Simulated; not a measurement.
## Te2Pb (model cell, started as rutile), mode at Γ of 62.5i cm⁻¹, pattern of space group no. 84: energy from the parent against largest atomic shift, fitted and tested on a withheld row

System: Te2Pb (model cell, started as rutile), mode at Γ of 62.5i cm⁻¹, pattern of space group no. 84, 2 Pb and 4 Te in the cell. Cell as run: a = 6.284, b = 6.284, c = 5.731 Å, angles 90.0, 90.0, 90.0°, 6 atoms. From the study “Te2Pb (model cell, started as rutile): following an unstable mode”.

Method: DFT PBEsol, scalar-relativistic, plane waves, PAW. Settings shared by all rows: cutoff 420 eV, Methfessel-Paxton occupations, smearing width 0.2 eV. Each path keeps the symmetry of its pattern, so a lower phase may lie along a pattern not tried. Spin-orbit coupling is left out, which can matter for the heavy elements here. The starting cell was built on a prototype and not taken from a measurement, so the phase need not exist.

Results; the value marked ? is withheld:

```tsv
largest atomic shift (Å)	energy from the parent (meV/atom)
0	0.00
0.04	-1.02
0.08	-4.06
0.14	?
0.22	-26.58
0.32	-44.93
0.45	-58.32
0.6	-53.97
```

Q: Choose a law, fit it, and give the withheld energy from the parent (largest atomic shift = 0.14 Å).

**Law.** Measured from the parent, where it is zero, the energy is expanded in even powers of the amplitude, as for a mode whose two signs are alike. In symbols, E = c2 u² + c4 u⁴ + c6 u⁶, with energy from the parent in meV/atom.

**Fit.** Least squares on 6 rows gives c2 = -649.913, c4 = 2302.69 and c6 = -2538.5.

```tsv
largest atomic shift (Å)	computed	fit	computed − fit
0.04	-1.02	-1.034	0.014
0.08	-4.06	-4.066	0.006
0.22	-26.58	-26.349	-0.231
0.32	-44.93	-45.131	0.201
0.45	-58.32	-58.262	-0.058
0.6	-53.97	-53.976	0.006
```

The quadratic term is negative, so the parent is unstable along this mode; the fit's minimum lies at u = 0.474 Å, 58.6 meV/atom down.

**Prediction.** At largest atomic shift = 0.14 Å the law predicts -11.873 meV/atom. The computed value is -12.07 meV/atom, 0.197 below the prediction (1.7 % of it). The row lies between fitted rows, so this is an interpolation. The miss is 1.5 times the rms residual of the fit, 0.127.

Wall times in the study that this comes from, which may hold more runs than are used here (PBEsol, Te2Pb, 6 atoms, cutoff 420 eV), all on 8 threads of Arm Neoverse V2, shared host:

| run | k-mesh | runs | wall time |
| --- | --- | --- | --- |
| SCF | 4×4×4 | 1 | 1.9 s |
| cell relaxation | 6×6×8 | 2 | 17 to 86 s each |
| DFPT phonons | 6×6×8 | 1 | 1.8 min |
| SCF | 6×6×8 | 8 | 5 to 5.6 s each |

[Logs are printed without paths, hosts, clocks, repeated set-up lines and the standing remarks that a program may print on its own settings, such as how far it seeks lower states.]

[Hosts, paths, dates, database ids (printed as entryN), source tags and the programs' standing remarks are cut or masked in the printed files.]
